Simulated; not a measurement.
# W2CF2 monolayer: from the cell to its phonons, part 2 of 3

How does W2CF2 monolayer vibrate, and is this structure a minimum?

DFT PBE, scalar-relativistic, plane waves, PAW; PAW set soft_1.

So far. Step 2 (Coarse relaxation): The program solves this slab on a cell height of its own, 33.2 Å, in place of the one typed.

## 4. Relaxing to small forces for the phonons

Phonons need a cell at rest on their own settings, so the relaxation is repeated with tight tolerances on forces and stress on the k mesh and occupations of the first response run.

input.yaml

```yaml
crystal:
  lattice:
    - [2.8517121868, 0.0, 0.0]
    - [-1.4258560934, 2.469655198, 0.0]
    - [0.0, 0.0, 35.6515995878]
  atoms:
    - { symbol: C, position: [0.0, 0.0, 0.2804923234] }
    - { symbol: W, position: [0.3333333333, 0.6666666667, 0.3193659121] }
    - { symbol: W, position: [0.6666666667, 0.3333333333, 0.2416187347] }
    - { symbol: F, position: [0.6666666667, 0.3333333333, 0.3636682571] }
    - { symbol: F, position: [0.3333333333, 0.6666666667, 0.1973163897] }
  periodic: [true, true, false]
kpoints:
  mp_grid: { grid: [18, 18, 1] }
hamiltonian:
  xc: pbe
  pseudopotentials: { kind: paw, paw: { folder: soft_1 } }
scf:
  occupations: { method: methfessel_paxton, width: 0.2 }
output:
  forces: true
  stress: true
  eigenvalues: true
  write_density: true
  write_potential: true
  elf: true
  volumetric_format: npy
relax:
  adjacent_minimum: "off"
  f_tol: 0.001
  max_steps: 60
  cell: { stress_2d_tol: 0.002 }
```

Started as:

```bash
> dft run input.yaml --threads 4 --pin off --max-ram 16384MiB --backend cpu --events-out ev --progress --plain --runs-dir out
```

Numbers of over 12 decimals in the logs are rounded to 6 here.

The program printed:

```text
[...]
Crystal: 5 atoms, lattice volume = 251.085 Å³
Basis set: ecut = 420 eV, 4919 PW (Γ), exchange–correlation on 40×40×480 points (8 copies of the dense FFT grid, shifted against one another)
Bands: 28, of which v1, the nominal top of the filled ones, is band 23 counted from 1 (22 counted from 0)
Symmetry: 12 space group operations
[...]
k-points: 37 of 324
[...]
cell:  # Å, volume = 250.3133 Å³
    - [2.847326, 0.0, 0]
    - [-1.423663, 2.465857, 0]
    - [0, 0, 35.6515995878]
  atoms:
    - { symbol: C, position: [0, 0, 0.2804923234] }
    - { symbol: W, position: [0.333333, 0.666667, 0.319545] }
    - { symbol: W, position: [0.666667, 0.333333, 0.241439] }
    - { symbol: F, position: [0.666667, 0.333333, 0.363897] }
    - { symbol: F, position: [0.333333, 0.666667, 0.197087] }
[key lines of the parts left out:]
SCF converged after 8 iterations
Free energy (F): -22637.300817 eV
Fermi energy:    -5.684067 eV
P = ½ c Tr σ = -0.0006 N/m
```

Run time: 81 s. Hardware: 4 threads of Arm Neoverse N1, shared host; peak memory 0.69 GiB.

Step by step:

| step | energy less that of the first step (eV) | largest force component (eV/Å) | volume (Å³) |
| --- | --- | --- | --- |
| 1 | 0.0000 | 0.0419 | 251.09 |
| 2 | -0.0009 | 0.0345 | 250.15 |
| 3 | -0.0008 | 0.0053 | 250.40 |
| 4 | -0.0009 | 0.0012 | 250.35 |
| 5 | -0.0009 | 0.0000 | 250.33 |
| 6* | -0.0005 | 0.0000 | 250.33 |
| 7 | -0.0005 | 0.0000 | 250.31 |
| 8* | -0.0005 | 0.0000 | 250.31 |

Relaxation steps marked * repeat the geometry before them on a plane-wave basis chosen anew for their cell, so energy and pressure can jump there.

The run keeps the 12 symmetry operations that it works with, so distortions that break them were not tested.

| cell as run | before | after | change |
| --- | --- | --- | --- |
| a (Å) | 2.852 | 2.847 | -0.2 % |
| b (Å) | 2.852 | 2.847 | -0.2 % |

Final coordinates:

```xyz
5
Lattice="2.8473 0.0000 0.0000 -1.4237 2.4659 0.0000 0.0000 0.0000 35.6516" Properties=species:S:1:pos:R:3
C     0.0000    0.0000   10.0000
W     0.0000    1.6439   11.3923
W     1.4237    0.8220    8.6077
F     1.4237    0.8220   12.9735
F     0.0000    1.6439    7.0265
```

Numbers from this step:

| Item | Value |
| --- | --- |
| area per atom | 1.404 Å² |

Electrostatic potential energy in the ac plane at fractional y = 0.333, with atoms of W and F within 0.2 Å of it. With pseudopotentials it is smooth inside the atoms' cores, unlike the true potential.

Ten even steps from '_' (-32 eV) to '@' (0 eV), each cell a mean:
```
@@@@@@@@@@@@@@@@@@@@@@@@@@@@@@
@@@@@@@@@@@@@@@@@@@@@@@@@@@@@@
@@@@@@@@@@@@@@@@@@@@@@@@@@@@@@
@@@@@@@@@@@@@@@@@@@@@@@@@@@@@@
@@@@@@@@@@@@@@@@@@@@@@@@@@@@@@
@@@@@@@@@@@@@@@@@@@@@@@@@@@@@@
@@@@@@@@@@@@@@@@@@@@@@@@@@@@@@
@@@@@@@@@@@@@@@@@@@@@@@@@@@@@@
@@@@@@@@@@@@@@@@@@@@@@@@@@@@@@
@@@@@@@@@@@@@@@@@@@@@@@@@@@@@@
@@@@@@@@@@@@@@@@@@@@@@@@@@@@@@
@@@@@@@@@@@@@@@@@@@@@@@@@@@@@@
@@@@@@@@@@@@@@@@@@@@@@@@@@@@@@
@@@@@@@@@@@@@@@@@@@@@@@@@@@@@@
@@@@@@@@@@@@@@@@##########@@@@
####****######==::......::==##
==::....::==++**####%%####**++
****####****==----::::::----==
==**####**==::..__________..::
@@@@@@@@@@@@@@@@@@@@@@@@@@@@@@
@@@@@@@@@@@@@@@@@@@@@@@@@@@@@@
@@@@@@@@@@@@@@@@@@@@@@@@@@@@@@
@@@@@@@@@@@@@@@@@@@@@@@@@@@@@@
@@@@@@@@@@@@@@@@@@@@@@@@@@@@@@
```
Columns run along a (2.8 Å; values clipped at the 3rd and 97th percentile), rows up along c (35.7 Å). Atoms in or near the plane, at fractional coordinates: W at (0.67, 0.24), F at (0.67, 0.36).

Valence density in the ac plane at fractional y = 0.333, with atoms of W and F within 0.2 Å of it. It is the smooth field of the valence electrons, not physical close to the nuclei.

Values in units of 1e0 e/Å³, 24 rows by 15 columns, each cell a mean:
```
0.0 0.0 0.0 0.0 0.0 0.0 0.0 0.0 0.0 0.0 0.0 0.0 0.0 0.0 0.0
0.0 0.0 0.0 0.0 0.0 0.0 0.0 0.0 0.0 0.0 0.0 0.0 0.0 0.0 0.0
0.0 0.0 0.0 0.0 0.0 0.0 0.0 0.0 0.0 0.0 0.0 0.0 0.0 0.0 0.0
0.0 0.0 0.0 0.0 0.0 0.0 0.0 0.0 0.0 0.0 0.0 0.0 0.0 0.0 0.0
0.0 0.0 0.0 0.0 0.0 0.0 0.0 0.0 0.0 0.0 0.0 0.0 0.0 0.0 0.0
0.0 0.0 0.0 0.0 0.0 0.0 0.0 0.0 0.0 0.0 0.0 0.0 0.0 0.0 0.0
0.0 0.0 0.0 0.0 0.0 0.0 0.0 0.0 0.0 0.0 0.0 0.0 0.0 0.0 0.0
0.0 0.0 0.0 0.0 0.0 0.0 0.0 0.0 0.0 0.0 0.0 0.0 0.0 0.0 0.0
0.0 0.0 0.0 0.0 0.0 0.0 0.0 0.0 0.0 0.0 0.0 0.0 0.0 0.0 0.0
0.0 0.0 0.0 0.0 0.0 0.0 0.0 0.0 0.0 0.0 0.0 0.0 0.0 0.0 0.0
0.0 0.0 0.0 0.0 0.0 0.0 0.0 0.0 0.0 0.0 0.0 0.0 0.0 0.0 0.0
0.0 0.0 0.0 0.0 0.0 0.0 0.0 0.0 0.0 0.0 0.0 0.0 0.0 0.0 0.0
0.0 0.0 0.0 0.0 0.0 0.0 0.0 0.0 0.0 0.0 0.0 0.0 0.0 0.0 0.0
0.0 0.0 0.0 0.0 0.0 0.0 0.0 0.0 0.0 0.0 0.0 0.0 0.0 0.0 0.0
0.1 0.0 0.0 0.0 0.0 0.1 0.1 0.3 0.6 1.0 1.2 1.0 0.6 0.3 0.1
0.3 0.3 0.3 0.3 0.3 0.3 0.5 1.2 2.9 5.2 6.2 5.2 2.9 1.2 0.5
0.7 0.9 1.0 1.0 0.9 0.7 0.5 0.4 0.3 0.3 0.2 0.3 0.3 0.4 0.5
0.5 0.5 0.5 0.5 0.5 0.5 0.7 1.1 1.6 1.9 2.0 1.9 1.6 1.1 0.7
0.5 0.4 0.3 0.3 0.4 0.5 1.0 2.0 3.0 3.4 3.4 3.4 3.0 2.0 1.0
0.2 0.2 0.3 0.3 0.2 0.2 0.1 0.1 0.1 0.0 0.0 0.0 0.1 0.1 0.1
0.0 0.0 0.0 0.0 0.0 0.0 0.0 0.0 0.0 0.0 0.0 0.0 0.0 0.0 0.0
0.0 0.0 0.0 0.0 0.0 0.0 0.0 0.0 0.0 0.0 0.0 0.0 0.0 0.0 0.0
0.0 0.0 0.0 0.0 0.0 0.0 0.0 0.0 0.0 0.0 0.0 0.0 0.0 0.0 0.0
0.0 0.0 0.0 0.0 0.0 0.0 0.0 0.0 0.0 0.0 0.0 0.0 0.0 0.0 0.0
```
Columns run along a (2.8 Å), rows up along c (35.7 Å). Atoms in or near the plane, at fractional coordinates: W at (0.67, 0.24), F at (0.67, 0.36).

ELF in the ac plane at fractional y = 0.333, with atoms of W and F within 0.2 Å of it. It is the smooth field of the valence electrons, not physical close to the nuclei.

Ten even steps from '0' (0.00) to '9' (0.60), each cell a mean:
```
000000000000000
000000000000000
000000000000000
000000000000000
000000000000000
000000000000000
000000000000000
000000000000000
000000000000000
000000000000000
000000000000000
000000000000000
000000000000000
000000000000000
200002467888764
422224799989997
566665444444444
789987666666666
334433578666875
578875310000013
000000000000000
000000000000000
000000000000000
000000000000000
```
Columns run along a (2.8 Å), rows up along c (35.7 Å). Atoms in or near the plane, at fractional coordinates: W at (0.67, 0.24), F at (0.67, 0.36).

The largest force component left is 0.035 meV/Å, within the tolerances set.

## 5. Modes at Γ

The zone centre comes first: it holds the modes that light can see, as far as symmetry allows. No field response is asked, since the mesh shows no gap.

input.yaml, the sections that differ from step 4:

```yaml
crystal:
  lattice:
    - [2.8473259017, 0.0, 0.0]
    - [-1.4236629509, 2.4658565637, 0.0]
    - [0.0, 0.0, 35.6515995878]
  atoms:
    - { symbol: C, position: [0.0, 0.0, 0.2804923234] }
    - { symbol: W, position: [0.3333333333, 0.6666666667, 0.3195454898] }
    - { symbol: W, position: [0.6666666667, 0.3333333333, 0.241439157] }
    - { symbol: F, position: [0.6666666667, 0.3333333333, 0.3638973824] }
    - { symbol: F, position: [0.3333333333, 0.6666666667, 0.1970872644] }
  periodic: [true, true, false]
output:
  eigenvalues: true
phonons:
  method: dfpt
# kpoints, hamiltonian, scf: as in step 4
# relax: removed
```

The program printed:

```text
Warning: crystal.symmetry: narrowed to the stabiliser of the run's FFT grids — unitary ops 12 → 6. A phonons.method: dfpt run fills in the rows of the dynamical matrix that it does not solve by its symmetry operations, which is exact only for operations that map its FFT grids onto themselves: filled in by any other, the frequencies could depend on the order in which like atoms are typed, or, by more than the grids' own error, on where the crystal sits among the grids' points. Excluded: 6 operations. The run can therefore solve more perturbations, solve them on more k-points, or both, and cost more. [rest of the remark cut]
[...]
Crystal: 5 atoms, lattice volume = 250.313 Å³
Basis set: ecut = 420 eV, 4919 PW (Γ), exchange–correlation on 40×40×480 points (8 copies of the dense FFT grid, shifted against one another)
Bands: 28, of which v1, the nominal top of the filled ones, is band 23 counted from 1 (22 counted from 0)
Symmetry: 12 space group operations
k-points: 91 of 324 (irreducible under 2 space group operations, time reversal used)
[...]
SCF iter   1: F=—  HF=-22640.739913 eV  |F-HF|=—  |Δ(HF+E_count)|=         —  Δρ=6.18e-2  dr2=1.46e1  ethr=3.10e-3  ⟨swp⟩=12.2  Hψ=18965  notcnv=0
[...]
SCF iter  12: F=-22637.300817 eV  HF=-22637.300817 eV  |F-HF|=4.37e-11  |Δ(HF+E_count)|=   6.13e-9  S|Δr|=    0.00e0  Δρ=5.84e-8  dr2=5.61e-12  ethr=1.00e-12  ⟨swp⟩=27.5  Hψ=36653  notcnv=0
SCF 1 converged in 12 iterations: F = -22637.300817 eV  dr2 = 5.61e-12
[...]
DFPT response loops at Γ: preconditioner auto → none (partly filled bands, converged f_vac=0.763); β = 0.50; Broyden in place of MSR1
SCF converged after 12 iterations
[...]
Free energy (F): -22637.300817 eV
[...]
Internal energy: -22637.290318 eV  (E = F + TS)
E sigma→0 (E₀):  -22637.298192 eV
Entropy (-TS):   -0.010499 eV (-2.100 meV/atom)
Fermi energy:    -5.684066 eV
[...]
--- Band table (eV; the first three rows and the last of 91) ---
  k-point 0: bands = [... 19 lower, -9.0909, -9.0909, -7.0871, -7.0871, -5.3996, -5.0510, -5.0510, -4.6851, ... 6 higher]
  k-point 1: bands = [... 19 lower, -9.1148, -9.0998, -7.2318, -6.9905, -5.3843, -5.2605, -5.1336, -4.7068, ... 6 higher]
  k-point 2: bands = [... 19 lower, -9.1247, -9.0309, -7.5488, -6.7016, -5.7345, -5.3771, -5.1998, -4.6259, ... 6 higher]
  k-point 90: bands = [... 19 lower, -11.2739, -7.7340, -6.7388, -6.3378, -5.8503, -4.1208, -3.5097, -1.7665, ... 6 higher]
  ° read free of the cell's end (the report's vacuum.weakly_bound_levels)
--- Phonons (Γ-DFPT): 10 representative perturbations + reference, on 91 of 324 k-points (Σ response iterations 55) ---
  ASR residual: 4.275e-5 → 0.000e0 eV/Å²; symmetrization residual: 1.827e-5 eV/Å²
  The last average, over the group as it would stand without the narrowing to the FFT grids, took up to 1.218e-6 eV/Å² of the zone centre's force constants
  ASR residual per site (eV/Å²): 2.84e-5 4.24e-5 4.28e-5 2.77e-5 1.69e-5
  Γ frequencies (cm⁻¹): -79.69 -79.69 0.00 0.00 0.00 76.26 76.26 101.16 101.16 147.08 439.18 446.91 515.05 515.05 700.55
  non-analytic LO–TO correction: not included (Born effective charges unavailable; polar crystals: no LO–TO splitting at Γ)
```

The job ended after 7.5 min (4 threads; peak memory 2.2 GiB; 29 min of CPU time).

In the SCF lines HF is the Harris–Foulkes energy and dr2 the Hartree energy of the density residual, in eV; the loop may stop once dr2 is under the threshold and the program's other checks hold. Hψ counts applications of the Hamiltonian.

Numbers from this step:

```yaml
sum_rule_residual_before_enforcement: 4.28e-5 eV/Å²
point_group: -3m
highest_optical_mode_at_the_zone_centre_no_lo_to_term: 700.5 cm⁻¹
lowest_optical_zone_centre_mode: -79.69 cm⁻¹
```

Patterns of degenerate modes are one choice out of their space. Modes at Γ, with each element's share of the kinetic energy (negative means imaginary):

| mode | frequency (cm⁻¹) | symmetry | C % | W % | F % |
| --- | --- | --- | --- | --- | --- |
| 1 | -79.7 | Eu | 3 | 11 | 87 |
| 2 | -79.7 | Eu | 3 | 11 | 87 |
| 3 | 0.0 | acoustic | 3 | 88 | 9 |
| 4 | 0.0 | acoustic | 3 | 88 | 9 |
| 5 | 0.0 | acoustic | 3 | 88 | 9 |
| 6 | 76.3 | Eg | 0 | 75 | 25 |
| 7 | 76.3 | Eg | 0 | 75 | 25 |
| 8 | 101.2 | Eg | 0 | 25 | 75 |
| 9 | 101.2 | Eg | 0 | 25 | 75 |
| 10 | 147.1 | A1g | 0 | 91 | 9 |
| 11 | 439.2 | A1g | 0 | 9 | 91 |
| 12 | 446.9 | A2u | 0 | 9 | 91 |
| 13 | 515.0 | Eu | 95 | 1 | 4 |
| 14 | 515.0 | Eu | 95 | 1 | 4 |
| 15 | 700.5 | A2u | 97 | 3 | 0 |

Displacements in mode 2 (-79.7 cm⁻¹), the largest set to 1:
```
C1  -0.14  0.31  0.00
W2   0.05 -0.11  0.00
W3   0.05 -0.11  0.00
F4  -0.47  1.00  0.00
F5  -0.47  1.00  0.00
```

Displacements in mode 9 (101.2 cm⁻¹), the largest set to 1:
```
C1   0.00  0.00  0.00
W2   0.06 -0.19  0.00
W3  -0.06  0.19  0.00
F4   0.31 -1.00  0.00
F5  -0.31  1.00  0.00
```

Before it was imposed, the acoustic sum rule was missed by 4.3e-5 eV/Å². Small misses are needed for a sound result but don't prove that mesh and cutoff are converged. The lowest optical mode is imaginary, 79.7i cm⁻¹, so the energy falls along it.

[end of part 2 of 3]

[Logs are printed without paths, hosts, clocks, repeated set-up lines and the standing remarks that a program may print on its own settings, such as how far it seeks lower states.]

[Hosts, paths, dates, database ids (printed as entryN), source tags and the programs' standing remarks are cut or masked in the printed files.]
